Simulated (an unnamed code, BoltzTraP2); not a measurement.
# LuAlN2 (invented, alpha-NaFeO2 type): band edges, effective masses and transport, part 4 of 4

Aim: where do the bands of LuAlN2 (invented, alpha-NaFeO2 type) have their extrema, how heavy are electrons and holes, and what Seebeck coefficient follows?

unnamed code; DFT PBE, scalar-relativistic, plane waves, PAW.

So far, gap on the ground-state mesh (eV): step 2 (a first look on a coarse mesh) 1.11; step 3 (relaxing cell and atoms) 0.758; step 4 (relaxing cell and atoms, k-mesh 12×12×12, smearing width 0.02 eV) 0.691; step 7 (k-mesh 12×12×12, smearing width 0.01 eV, other band count) 0.691. Also hole density-of-states mass at 300 K (m_e): step 8 (Boltzmann transport at constant relaxation time) 0.544.

## (9) The same bands in BoltzTraP2

BoltzTraP2 reads the same dense bands, as an independent check.

This step: DFT PBE, scalar-relativistic, plane waves, PAW; rigid bands, constant relaxation time (BoltzTraP2 26.3.1).

The run is started by

```sh
> btp2 -vv -n 2 interpolate -m 10 -e -0.1 -E 0.1 boltztrap.boltztrap
> btp2 -vv -n 2 integrate interpolation.bt2 300:801:250
```

Numbers of over 12 decimals in the logs are rounded to 6 here.

Log:

```text
[... loader messages cut ...]
INFO    │ successfully loaded a VASP calculation
INFO    │ Fermi energy: 0.554743
INFO    │ Number of independent second-order linear response tensors: 2
INFO    │ Nvalence (before BANDANA) = 38.0
INFO    │ BANDANA output
INFO    │ 14 0.416455 0.459709 True
INFO    │ 15 0.417381 0.467747 True
INFO    │ 16 0.418217 0.523624 True
INFO    │ 17 0.449585 0.523624 True
INFO    │ 18 0.467839 0.542050 True
INFO    │ 19 0.567443 0.706450 True
INFO    │ Nvalence (after BANDANA chops off low and high lying bands) = 10.0
INFO    │ there are 580 irreducible k points in the input
INFO    │ 5800 irreducible k points have been requested
INFO    │ 12 unique rotations
INFO    │ 69600 total k points in the sphere
INFO    │ 6047 irreducible k points have been generated
INFO    │ the interpolation took 1.55 s
INFO    │ about to save the results to <dir>
INFO    │ saving the results took 0.201 s
INFO    │ successfully loaded a BT2 calculation
INFO    │ Fermi energy: 0.554743
INFO    │ sucessfully loaded interpolation.bt2
INFO    │ rebuilding the bands took 1.51 s
INFO    │ computing the DOS took 0.612 s
INFO    │ smoothing the DOS took 0.000532 s
INFO    │ Temperatures: [300. 550. 800.]
INFO    │ Fermi level from DFT: 0.554743
INFO    │ Refined Fermi level: 0.554807
INFO    │ Intrinsic chemical potential for each T: [0.55480665 0.55480665 0.55480665]
INFO    │ Chemical potentials: [0.43991742 0.44039217 0.44086692 0.44134167 0.44181642 0.44229116
INFO    │  ...
INFO    │ computing the FD moments took 0.0961 s
INFO    │ trace output file: interpolation.trace
INFO    │ conductivity/seebeck output file: interpolation.condtens
INFO    │ Hall coefficient output file: interpolation.halltens
INFO    │ JSON output file: interpolation.btj
```

The job ended after 7.9 s (2 threads of AMD EPYC 9R45, shared host; peak memory 0.8 GiB; 9 s of CPU time).

Resolved: 1.6 or more steps of the interpolation mesh to the thermal or Fermi wavevector, and some 400 points in the thermal shell; interpolated between the rows of .condtens and .halltens to the stated doping; y agrees with x. Transport, by row:

```
T (K)  doping (cm^-3, + holes)  mu - E_VBM (eV)  S x (uV/K)  S z (uV/K)  sigma/tau x (1/(Ω m s))  sigma/tau z (1/(Ω m s))  kappa_e/tau x (W/(m K s))  kappa_e/tau z (W/(m K s))  R_H xyz, B along z (cm³/C)  resolved by the mesh
  300                 -1.00e21            1.103         -27       -24.7                  7.38e19                  7.65e19                    5.48e14                    5.53e14                    -0.00572                   yes
  300                 -3.00e20           0.8834       -55.5       -52.2                  2.44e19                  2.66e19                    1.73e14                    1.84e14                     -0.0192                    no
  300                 -1.00e20           0.7811      -104.8      -103.3                  8.58e18                  9.42e18                    5.56e13                    6.00e13                     -0.0572                    no
  300                 -3.00e19           0.7184        -183        -184                  2.62e18                  2.86e18                    1.57e13                    1.69e13                      -0.191                    no
  300                 -1.00e19           0.6802      -267.7      -269.1                  8.84e17                  9.58e17                    5.14e12                    5.55e12                      -0.568                    no
  300                 -1.00e18           0.6161      -461.1        -462                  8.94e16                  9.69e16                    5.06e11                    5.52e11                       -5.62                    no
  300                  1.00e18           0.0581       426.9       410.1                  3.09e16                  1.26e17                    1.78e11                    6.50e11                        6.23                   yes
  300                  1.00e19          -0.0089       234.9         219                  3.12e17                  1.23e18                    1.81e12                    6.47e12                       0.613                   yes
  300                  3.00e19          -0.0521       151.8         137                  9.35e17                  3.49e18                    5.69e12                    1.94e13                       0.204                    no
  300                  1.00e20           -0.128        82.1          66                  2.99e18                  9.74e18                    2.04e13                    6.20e13                      0.0632                   yes
  300                  3.00e20          -0.2524        52.3        34.1                  8.71e18                  2.17e19                    6.31e13                    1.50e14                      0.0209                   yes
  300                  1.00e21          -0.4778        34.6        13.2                  2.90e19                  4.12e19                    2.22e14                    3.03e14                     0.00599                   yes
  550                 -1.00e21            1.098       -47.4       -44.5                  7.41e19                  7.58e19                    9.56e14                    9.67e14                    -0.00566                   yes
  550                 -3.00e20           0.8743       -95.3       -92.4                  2.43e19                  2.60e19                    2.89e14                    3.05e14                      -0.019                   yes
  550                 -1.00e20           0.7619      -163.8        -162                  8.43e18                  9.15e18                    9.21e13                    9.79e13                      -0.057                   yes
  550                 -3.00e19           0.6812      -255.9      -254.9                  2.57e18                  2.79e18                    2.68e13                    2.85e13                       -0.19                   yes
  550                 -1.00e19            0.622      -346.8      -346.1                  8.60e17                  9.35e17                    8.85e12                    9.41e12                       -0.57                   yes
  550                 -1.00e18           0.5097        -543      -541.6                  8.63e16                  9.38e16                    9.09e11                    1.03e12                       -5.69                   yes
  550                  1.00e18           0.1554         508       484.8                  3.06e16                  1.08e17                    4.13e11                    1.03e12                        6.17                   yes
  550                  1.00e19           0.0413       315.2         290                  3.04e17                  1.06e18                    3.40e12                    9.45e12                       0.622                   yes
  550                  3.00e19          -0.0214       226.7       201.1                  9.08e17                  3.05e18                    1.04e13                    2.83e13                       0.208                   yes
  550                  1.00e20          -0.1123       143.2       115.5                  2.96e18                  8.92e18                    3.69e13                    9.26e13                      0.0631                   yes
  550                  3.00e20          -0.2421        92.1        60.9                  8.73e18                  2.06e19                    1.17e14                    2.40e14                      0.0207                   yes
  550                  1.00e21          -0.4626          68          31                  2.88e19                  4.03e19                    4.26e14                    5.57e14                     0.00626                   yes
  800                 -1.00e21            1.091       -68.1       -63.7                  7.35e19                  7.48e19                    1.33e15                    1.32e15                    -0.00567                   yes
  800                 -3.00e20           0.8588      -129.7      -125.9                  2.39e19                  2.54e19                    3.94e14                    4.08e14                      -0.019                   yes
  800                 -1.00e20           0.7321      -207.1      -204.1                  8.23e18                  8.85e18                    1.27e14                    1.32e14                     -0.0571                   yes
  800                 -3.00e19           0.6297      -303.8        -301                  2.50e18                  2.70e18                    3.77e13                    3.97e13                       -0.19                   yes
  800                 -1.00e19           0.5485      -395.4      -391.5                  8.39e17                  9.07e17                    1.32e13                    1.52e13                      -0.569                   yes
  800                 -1.00e18           0.3973      -519.3      -420.2                  1.02e17                  1.20e17                    7.78e12                    1.85e13                       -4.38                   yes
  800                  1.00e18           0.2601       193.5       370.6                  4.83e16                  1.23e17                    1.40e13                    1.80e13                      0.0195                   yes
  800                  1.00e19           0.1078       368.2       335.2                  3.01e17                  9.21e17                    7.47e12                    1.37e13                        0.61                   yes
  800                  3.00e19           0.0242       283.9       246.3                  8.94e17                  2.67e18                    1.70e13                    3.53e13                       0.208                   yes
  800                  1.00e20          -0.0854       195.2       154.9                  2.94e18                  8.01e18                    5.69e13                    1.13e14                      0.0627                   yes
  800                  3.00e20           -0.224       133.6        88.9                  8.72e18                  1.92e19                    1.80e14                    3.10e14                      0.0207                   yes
  800                  1.00e21          -0.4416         100        53.2                  2.86e19                  3.92e19                    6.30e14                    8.18e14                     0.00646                   yes
```

Where its mesh resolves the carriers it lies within 5 µV/K of the own sums, in the mean over directions.

## (10) Another input tried, k-mesh 12×12×12

In this try the input is made faulty on purpose, to show what that does.

An input tried on the way.

This step: DFT PBE, scalar-relativistic, plane waves, PAW (unnamed code).

Input file input.yaml:

```yaml
crystal:
  lattice:
    - [1.582237731, 0.91350555, 5.0867876139]
    - [-1.582237731, 0.91350555, 5.0867876139]
    - [0.0, -1.8270105897, 5.0867877055]
  atoms:
    - { symbol: Al, position: [1.0, 0.0, 0.0] }
    - { symbol: Lu, position: [0.5, 0.5, 0.5] }
    - { symbol: "N", position: [0.2594583933, 0.2594583933, 0.2594583933] }
    - { symbol: "N", position: [0.7405416067, 0.7405416067, 0.7405416067] }
kpoints:
  mp_grid: { grid: [12, 12, 12] }
hamiltonian:
  xc: pbe
scf:
  occupations: { method: fixed }
output:
  forces: true
  stress: true
  eigenvalues: true
  eigenstates: { kpoints: [[0, 0, 0]], nscf_kmesh: { grid: [4, 4, 4] } }
```

The run is started by

```sh
> dft run input.yaml --threads 2 --pin off --max-ram 5120MiB --backend cpu --events-out ev --progress --plain --runs-dir out
```

Log:

```text
Error: inconsistent input (output.eigenstates.nscf_kmesh, output.eigenstates.kpoints): are both given — the table is made on a mesh or at listed k-points; remove one
```

Run time: 0.06 s. Hardware: 2 threads; peak memory 0.088 GiB.

The program refused the input before any cycle.

The program's message: “Error: inconsistent input (output.eigenstates.nscf_kmesh, output.eigenstates.kpoints): are both given — the table is made on a mesh or at listed k-points; remove one”

The fault put into the input: a mesh and a list of points at once; the table takes one of them.

## (11) Results

```json
{"gap": "0.691 eV, indirect", "valence-band maximum": "Γ", "conduction-band minimum": "F", "electron masses (mₑ)": "0.194, 0.238, 1.22", "electron valleys": "3", "hole masses (mₑ)": "0.19, 0.858, 0.86", "Seebeck coefficient at 300 K, n-type 1e19 cm⁻³ (x, y, z)": "-270, -270, -269 µV/K", "Seebeck coefficient at 300 K, p-type 1e19 cm⁻³ (x, y, z)": "231, 231, 218 µV/K"}
```

In words: LuAlN2 (invented, alpha-NaFeO2 type) has an indirect gap of 0.69 eV at this level, from Γ to F, with conductivity masses of 0.29 mₑ (from the curvature) for electrons and 0.40 mₑ for holes. The conduction valley is strongly anisotropic: its heaviest mass is 6.3 times its lightest. At 1e20 cm⁻³ and 300 K the power factor over τ is larger for electrons, by a factor of 3.2; equal relaxation times are assumed, which favours heavy bands. At low doping and high temperature, carriers excited across this gap cut the Seebeck coefficient and raise the Lorenz number. BoltzTraP2 and the finer own interpolation differ by 2 µV/K in the median over 6 shared points, 4 at most. Between 1e17 and 1e18 cm⁻³ the Seebeck coefficient of holes falls by 198 µV/K, the (k/e) ln 10 = 198 µV/K a decade of a non-degenerate gas. The Lorenz number goes from 1.81 there (1.86 for one parabolic band at constant τ) to 2.54 at 1e21 cm⁻³, near the degenerate limit of 2.44, in 1e-8 V²/K². Semilocal functionals usually give gaps that are too small, and light masses that are too light along with them. Spin–orbit coupling is left out, which can shift and split bands of the heavier elements. The structure was built on a prototype and is not known to exist; its stability against other structures was not tested.

[Launcher and loader lines and one remark on files are left out of these logs.]

[Logs are printed without paths, hosts, clocks, repeated set-up lines and the standing remarks that a program may print on its own settings, such as how far it seeks lower states.]

[Hosts, paths, dates, database ids (printed as entryN), source tags and the programs' standing remarks are cut or masked in the printed files.]
